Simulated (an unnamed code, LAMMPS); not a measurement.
# Free surface of ionic liquid MMIM+ acetate at 300 K (92 atoms) in motion, part 2 of 3

Wanted: a short trajectory of free surface of ionic liquid MMIM+ acetate at 300 K (92 atoms) with its pair distributions.

unnamed code; Kohn-Sham DFT, PBE+D3(BJ), PAW (set soft_2), plane waves.

The cell: 28 C, 8 N, 48 H and 8 O. The network of contacts between molecules at the start is that of the classical potential that made the cell. The Brillouin zone is sampled at Γ only, in a cell whose shortest periodic width is 9 Å.

So far. Step 3 (Single point at the start): The r.m.s. force component of 1.0 eV/Å sets the starting point.

**4. Dynamics at 300 K**

A Nosé–Hoover thermostat steers the temperature while disturbing the dynamics little. The time step is 0.5 fs, short enough for the stretching of bonds to hydrogen.

input.yaml

```yaml
crystal:
  lattice:
    - [8.89919, 0.0, 0.0]
    - [0.0, 8.89919, 0.0]
    - [0.0, 0.0, 23.65416]
  atoms:
    [... the 92 atom lines of step 3 ...]
kpoints:
  mp_grid: { grid: [1, 1, 1] }
hamiltonian:
  xc: pbe
  dispersion: d3bj
scf:
  occupations: { method: fixed }
output:
  forces: true
md:
  timestep: 0.5
  n_steps: 510
  ensemble: nvt_nose_hoover
  temperature: 300
  initial_velocities: maxwell_boltzmann
  seed: 3344
```

Command:

```console
$ dft run input.yaml --threads 4 --pin off --max-ram 8192MiB --backend cpu --events-out ev --progress --plain --runs-dir out
```

Numbers of over 12 decimals in the logs are rounded to 6 here.

What it wrote:

```text
Warning: md: disabling space-group detection — thermal motion breaks the input geometry's symmetry, so no spatial operation reduces the k-mesh or symmetrises the density; time reversal is kept, so that k and −k are solved as one point where they differ and the mesh holds both, and exact exchange and, on two spinor components, a DFT+U term hold to it where the run has them: [...]
[...]
Crystal: 92 atoms, lattice volume = 1873.305 Å³
Basis set: ecut = 420 eV, 36623 PW (Γ), exchange–correlation on 120×120×320 points (8 copies of the dense FFT grid, shifted against one another)
Bands: 216, of which v1, the nominal top of the filled ones, is band 124 counted from 1 (123 counted from 0)
Symmetry: 1 space group operations
k-points: 1
[...]
SCF iter   1: F=—  HF=-15402.070513 eV  |F-HF|=—  |Δ(HF+E_count)|=         —  Δρ=6.01e-3  dr2=1.30e0  ethr=1.77e-3  ⟨swp⟩=6.0  Hψ=779  notcnv=0  defer=90
[...]
SCF iter  10: F=-15401.637041 eV  HF=-15401.637041 eV  |F-HF|=2.11e-8  |Δ(HF+E_count)|=   4.91e-8  Δρ=1.41e-6  dr2=2.41e-8  ethr=3.71e-11  ⟨swp⟩=5.0  Hψ=532  notcnv=0
SCF 1 converged in 10 iterations: F = -15401.637041 eV  dr2 = 2.41e-8
[...]
md step     0: t =     0.00 fs  T =   300.0 K  F+E_penalty+E_count = -15401.63704106 eV  E_kin = 3.528798 eV  conserved = -15398.10824309 eV  (10 SCF iters)
[... from here on, the SCF cycles and remarks between the steps are left out ...]
md step     1: t =     0.50 fs  T =   302.9 K  F+E_penalty+E_count = -15401.67151523 eV  E_kin = 3.562346 eV  conserved = -15398.10916885 eV  (8 SCF iters)
md step     2: t =     1.00 fs  T =   310.1 K  F+E_penalty+E_count = -15401.75883395 eV  E_kin = 3.647842 eV  conserved = -15398.11098978 eV  (8 SCF iters)
md step     3: t =     1.50 fs  T =   319.4 K  F+E_penalty+E_count = -15401.86987315 eV  E_kin = 3.757193 eV  conserved = -15398.11266935 eV  (8 SCF iters)
md step     4: t =     2.00 fs  T =   328.4 K  F+E_penalty+E_count = -15401.97678506 eV  E_kin = 3.863206 eV  conserved = -15398.11354681 eV  (8 SCF iters)
md step     5: t =     2.50 fs  T =   335.8 K  F+E_penalty+E_count = -15402.06337504 eV  E_kin = 3.949685 eV  conserved = -15398.11361744 eV  (5 SCF iters)
md step     6: t =     3.00 fs  T =   341.1 K  F+E_penalty+E_count = -15402.12592496 eV  E_kin = 4.012513 eV  conserved = -15398.11327427 eV  (4 SCF iters)
md step     7: t =     3.50 fs  T =   344.7 K  F+E_penalty+E_count = -15402.16786987 eV  E_kin = 4.054738 eV  conserved = -15398.11290160 eV  (4 SCF iters)
md step     8: t =     4.00 fs  T =   347.0 K  F+E_penalty+E_count = -15402.19420413 eV  E_kin = 4.081203 eV  conserved = -15398.11264726 eV  (3 SCF iters)
md step     9: t =     4.50 fs  T =   348.2 K  F+E_penalty+E_count = -15402.20903938 eV  E_kin = 4.096082 eV  conserved = -15398.11244663 eV  (4 SCF iters)
md step    10: t =     5.00 fs  T =   348.8 K  F+E_penalty+E_count = -15402.21624224 eV  E_kin = 4.103370 eV  conserved = -15398.11217157 eV  (8 SCF iters)
md step    11: t =     5.50 fs  T =   349.3 K  F+E_penalty+E_count = -15402.22110919 eV  E_kin = 4.108429 eV  conserved = -15398.11175615 eV  (4 SCF iters)
md step    12: t =     6.00 fs  T =   350.1 K  F+E_penalty+E_count = -15402.23104494 eV  E_kin = 4.118575 eV  conserved = -15398.11128731 eV  (4 SCF iters)
md step    13: t =     6.50 fs  T =   352.1 K  F+E_penalty+E_count = -15402.25396891 eV  E_kin = 4.141466 eV  conserved = -15398.11102669 eV  (4 SCF iters)
md step    14: t =     7.00 fs  T =   355.5 K  F+E_penalty+E_count = -15402.29423069 eV  E_kin = 4.181107 eV  conserved = -15398.11131513 eV  (4 SCF iters)
md step    15: t =     7.50 fs  T =   359.9 K  F+E_penalty+E_count = -15402.34756116 eV  E_kin = 4.233039 eV  conserved = -15398.11233898 eV  (4 SCF iters)
md step    16: t =     8.00 fs  T =   364.1 K  F+E_penalty+E_count = -15402.39869937 eV  E_kin = 4.282242 eV  conserved = -15398.11385221 eV  (4 SCF iters)
md step    17: t =     8.50 fs  T =   366.2 K  F+E_penalty+E_count = -15402.42546101 eV  E_kin = 4.307234 eV  conserved = -15398.11514958 eV  (4 SCF iters)
md step    18: t =     9.00 fs  T =   364.7 K  F+E_penalty+E_count = -15402.40936690 eV  E_kin = 4.290345 eV  conserved = -15398.11542596 eV  (4 SCF iters)
md step    19: t =     9.50 fs  T =   359.5 K  F+E_penalty+E_count = -15402.34752579 eV  E_kin = 4.229057 eV  conserved = -15398.11431158 eV  (4 SCF iters)
md step    20: t =    10.00 fs  T =   352.0 K  F+E_penalty+E_count = -15402.25787872 eV  E_kin = 4.140928 eV  conserved = -15398.11220176 eV  (8 SCF iters)
md step    21: t =    10.50 fs  T =   344.9 K  F+E_penalty+E_count = -15402.17296561 eV  E_kin = 4.057496 eV  conserved = -15398.11010445 eV  (4 SCF iters)
md step    22: t =    11.00 fs  T =   340.9 K  F+E_penalty+E_count = -15402.12460880 eV  E_kin = 4.009553 eV  conserved = -15398.10905370 eV  (4 SCF iters)
md step    23: t =    11.50 fs  T =   341.1 K  F+E_penalty+E_count = -15402.12841137 eV  E_kin = 4.012288 eV  conserved = -15398.10946041 eV  (4 SCF iters)
[...]
md step   503: t =   251.50 fs  T =   316.4 K  F+E_penalty+E_count = -15403.17077270 eV  E_kin = 3.721448 eV  conserved = -15398.11441616 eV  (4 SCF iters)
md step   504: t =   252.00 fs  T =   320.8 K  F+E_penalty+E_count = -15403.22480287 eV  E_kin = 3.772931 eV  conserved = -15398.11508697 eV  (4 SCF iters)
md step   505: t =   252.50 fs  T =   325.0 K  F+E_penalty+E_count = -15403.27760981 eV  E_kin = 3.823011 eV  conserved = -15398.11590061 eV  (3 SCF iters)
md step   506: t =   253.00 fs  T =   328.1 K  F+E_penalty+E_count = -15403.31646254 eV  E_kin = 3.859014 eV  conserved = -15398.11680058 eV  (4 SCF iters)
md step   507: t =   253.50 fs  T =   328.8 K  F+E_penalty+E_count = -15403.32793471 eV  E_kin = 3.867730 eV  conserved = -15398.11757950 eV  (4 SCF iters)
md step   508: t =   254.00 fs  T =   326.4 K  F+E_penalty+E_count = -15403.30133451 eV  E_kin = 3.838856 eV  conserved = -15398.11786468 eV  (4 SCF iters)
md step   509: t =   254.50 fs  T =   320.5 K  F+E_penalty+E_count = -15403.23430416 eV  E_kin = 3.770426 eV  conserved = -15398.11728548 eV  (4 SCF iters)
md step   510: t =   255.00 fs  T =   312.3 K  F+E_penalty+E_count = -15403.13798431 eV  E_kin = 3.673654 eV  conserved = -15398.11579042 eV  (8 SCF iters)
SCF converged after 8 iterations
Free energy (F): -15403.137984 eV
[...]
Internal energy: -15403.137984 eV  (E = F + TS)
E sigma→0 (E₀):  -15403.137984 eV
Fermi energy:    -1.671507 eV
[...]
--- Forces (eV/Å), atoms counted from 1 ---
  atom   1  C     -0.71765873     0.37016390     0.68392125
  atom   2  N     -1.44212118    -0.28376595    -0.35636659
  atom   3  C      0.26559157    -0.29537009    -0.43347140
  atom   4  C     -0.67653695     0.01463718    -0.29801012
  atom   5  N      1.38002437     0.73929619    -0.85830028
  atom   6  C      1.13102574     0.98733863     0.05946690
  atom   7  C      0.30713073    -0.35811140     1.17794810
  atom   8  H     -0.20689948    -0.32943883     0.58237815
  atom   9  H      0.97082454     0.19939127     0.08182203
  atom  10  H     -0.48321407    -0.01200547     0.08919850
  atom  11  H      0.00035204     0.69897363    -0.02706557
  atom  12  H      0.27300017     0.08918679    -0.46013313
  atom  13  H     -0.55368123    -0.32352022     0.24342804
  atom  14  H      0.26231354    -0.46553582    -0.42165192
[...]
atom  91  H      0.84671407     0.37986294    -0.14466461
  atom  92  H     -0.24249785    -0.38761222    -0.15083134
  max |Σ_I F_I| component: 7.26e-5 eV/Å
--- MD trajectory: 510 steps, t = 0.0 → 255.0 fs ---
  final state: T = 312.3 K   F+E_penalty+E_count = -15403.13798431 eV   E_kin = 3.673654 eV
  conserved energy: peak-to-peak 1.206e-2 eV (1.311e-4 eV/atom) over 255.0 fs
```

Wall time 30 min (4 threads of Arm Neoverse V2, shared host); peak memory 1.5 GiB; 1.9 h of CPU time.

The program notes that it switched symmetry off.

The trajectory, sampled:

| time (fs) | T (K) | potential (meV/atom) | conserved (meV/atom) |
| --- | --- | --- | --- |
| 0.0 | 300 | 0.0 | 0.00 |
| 17.0 | 329 | -3.9 | -0.02 |
| 34.0 | 304 | -1.3 | -0.02 |
| 51.0 | 362 | -9.6 | -0.04 |
| 68.0 | 361 | -10.9 | -0.09 |
| 85.0 | 294 | -4.2 | -0.05 |
| 102.0 | 384 | -17.6 | -0.08 |
| 119.0 | 334 | -13.2 | -0.06 |
| 136.0 | 290 | -9.2 | -0.04 |
| 153.0 | 318 | -13.8 | -0.07 |
| 170.0 | 272 | -8.7 | -0.09 |
| 187.0 | 331 | -16.7 | -0.11 |
| 204.0 | 310 | -14.5 | -0.10 |
| 221.0 | 324 | -16.7 | -0.10 |
| 238.0 | 353 | -20.8 | -0.08 |
| 255.0 | 312 | -16.3 | -0.08 |

Mean square displacement from the first frame to the last: C 0.59 Å², N 0.29 Å², H 1.7 Å², O 0.60 Å².

Table of mean square displacement by time lag:

| time lag (fs) | C (Å²) | H (Å²) | N (Å²) | O (Å²) |
| --- | --- | --- | --- | --- |
| 0.5 | 1.9e-5 | 1.8e-4 | 1.7e-5 | 1.7e-5 |
| 5.5 | 0.00211 | 0.0171 | 0.00184 | 0.00192 |
| 11.0 | 0.00697 | 0.0454 | 0.00593 | 0.00686 |
| 16.0 | 0.0120 | 0.0711 | 0.00978 | 0.0127 |
| 21.5 | 0.0175 | 0.0898 | 0.0138 | 0.0195 |
| 26.5 | 0.0230 | 0.116 | 0.0182 | 0.0256 |
| 32.0 | 0.0296 | 0.151 | 0.0236 | 0.0318 |
| 37.5 | 0.0367 | 0.190 | 0.0286 | 0.0377 |
| 42.5 | 0.0435 | 0.221 | 0.0324 | 0.0432 |
| 48.0 | 0.0520 | 0.262 | 0.0366 | 0.0502 |
| 53.0 | 0.0607 | 0.305 | 0.0413 | 0.0581 |
| 58.5 | 0.0712 | 0.356 | 0.0470 | 0.0686 |
| 64.0 | 0.0827 | 0.403 | 0.0526 | 0.0806 |
| 69.0 | 0.0941 | 0.448 | 0.0575 | 0.0926 |
| 74.5 | 0.107 | 0.505 | 0.0626 | 0.106 |
| 79.5 | 0.120 | 0.559 | 0.0665 | 0.119 |
| 85.0 | 0.133 | 0.611 | 0.0693 | 0.132 |
| 90.0 | 0.144 | 0.653 | 0.0710 | 0.144 |
| 95.5 | 0.157 | 0.702 | 0.0724 | 0.156 |
| 101.0 | 0.171 | 0.758 | 0.0741 | 0.168 |
| 106.0 | 0.184 | 0.810 | 0.0764 | 0.180 |
| 111.5 | 0.200 | 0.860 | 0.0801 | 0.195 |
| 116.5 | 0.214 | 0.903 | 0.0844 | 0.210 |
| 122.0 | 0.231 | 0.951 | 0.0900 | 0.228 |
| 127.5 | 0.247 | 1.00 | 0.0961 | 0.246 |

The drift taken off is the plain mean over atoms, not the centre of mass, so with hydrogen in the cell the heavy atoms' values at short lags are too large.

Over the second half of 255 fs the temperature averages 309 K with swings of 22 K r.m.s. The conserved energy stays within 0.13 meV/atom, peak to peak. From first frame to last H has the largest mean square displacement, 1.7 Å² at the end; the farthest move is 3.39 Å. The run spans 0.26 ps, too short for its means to be equilibrium values.

**5. Local order late in the run**

The g(r) is a mean over the second half.

Mean of 14 frames; normalised to the volume that the atoms fill. g(r), total and by pair (bins of 0.2 Å):

| r (Å) | total | H-H | H-C | H-N | H-O | C-C | C-N |
| --- | --- | --- | --- | --- | --- | --- | --- |
| 1.00 | 2.81 | 0.00 | 8.85 | 0.00 | 0.00 | 0.00 | 0.00 |
| 1.20 | 2.54 | 0.00 | 6.25 | 0.00 | 0.00 | 0.00 | 0.30 |
| 1.40 | 1.74 | 0.00 | 0.00 | 0.00 | 0.00 | 3.11 | 26.30 |
| 1.60 | 0.35 | 0.44 | 0.00 | 0.00 | 0.00 | 1.77 | 1.25 |
| 1.80 | 1.26 | 4.42 | 0.00 | 0.00 | 0.65 | 0.00 | 0.00 |
| 2.00 | 0.59 | 0.21 | 0.11 | 4.25 | 1.25 | 0.00 | 0.00 |
| 2.20 | 1.82 | 0.40 | 1.29 | 7.43 | 0.78 | 2.08 | 3.69 |
| 2.40 | 0.64 | 0.72 | 0.27 | 0.02 | 0.89 | 1.34 | 0.00 |
| 2.60 | 0.87 | 0.90 | 0.81 | 0.00 | 1.71 | 1.94 | 0.00 |
| 2.80 | 0.89 | 0.89 | 1.46 | 0.06 | 1.57 | 0.01 | 0.00 |
| 3.00 | 0.77 | 0.79 | 1.05 | 0.19 | 1.48 | 0.00 | 0.00 |
| 3.20 | 1.02 | 0.78 | 1.48 | 0.78 | 1.79 | 0.17 | 0.00 |
| 3.40 | 0.85 | 0.79 | 0.98 | 0.61 | 1.38 | 0.26 | 0.11 |
| 3.60 | 0.87 | 0.85 | 0.62 | 0.43 | 1.00 | 1.41 | 1.26 |
| 3.80 | 0.89 | 1.09 | 0.62 | 0.89 | 1.00 | 1.04 | 0.32 |
| 4.00 | 0.97 | 0.80 | 0.97 | 1.46 | 1.01 | 1.10 | 0.44 |
| 4.20 | 1.08 | 0.96 | 1.08 | 1.56 | 0.94 | 1.00 | 1.02 |
| 4.40 | 0.99 | 0.89 | 0.98 | 1.23 | 1.11 | 0.89 | 1.08 |
| 4.60 | 1.02 | 0.77 | 1.12 | 1.05 | 1.29 | 0.87 | 1.52 |
| 4.80 | 1.00 | 0.85 | 1.02 | 0.92 | 0.85 | 1.30 | 1.27 |
| 5.00 | 1.02 | 0.97 | 1.01 | 0.88 | 0.86 | 1.25 | 1.29 |
| 5.20 | 1.05 | 1.08 | 1.08 | 1.18 | 0.72 | 1.17 | 1.23 |
| 5.40 | 1.04 | 1.06 | 1.02 | 1.15 | 0.86 | 1.25 | 0.79 |
| 5.60 | 1.00 | 0.98 | 0.96 | 1.11 | 0.97 | 1.01 | 1.05 |
| 5.80 | 0.99 | 0.94 | 0.99 | 1.09 | 1.07 | 1.00 | 1.01 |
| 6.00 | 1.00 | 0.98 | 0.98 | 0.99 | 0.96 | 1.07 | 1.15 |
| 6.20 | 0.92 | 0.89 | 0.98 | 0.78 | 0.81 | 0.96 | 1.08 |
| 6.40 | 0.84 | 0.79 | 0.87 | 0.75 | 0.91 | 0.71 | 1.07 |

[end of part 2 of 3]

[Logs are printed without paths, hosts, clocks, repeated set-up lines and the standing remarks that a program may print on its own settings, such as how far it seeks lower states.]

[Hosts, paths, dates, database ids (printed as entryN), source tags and the programs' standing remarks are cut or masked in the printed files.]
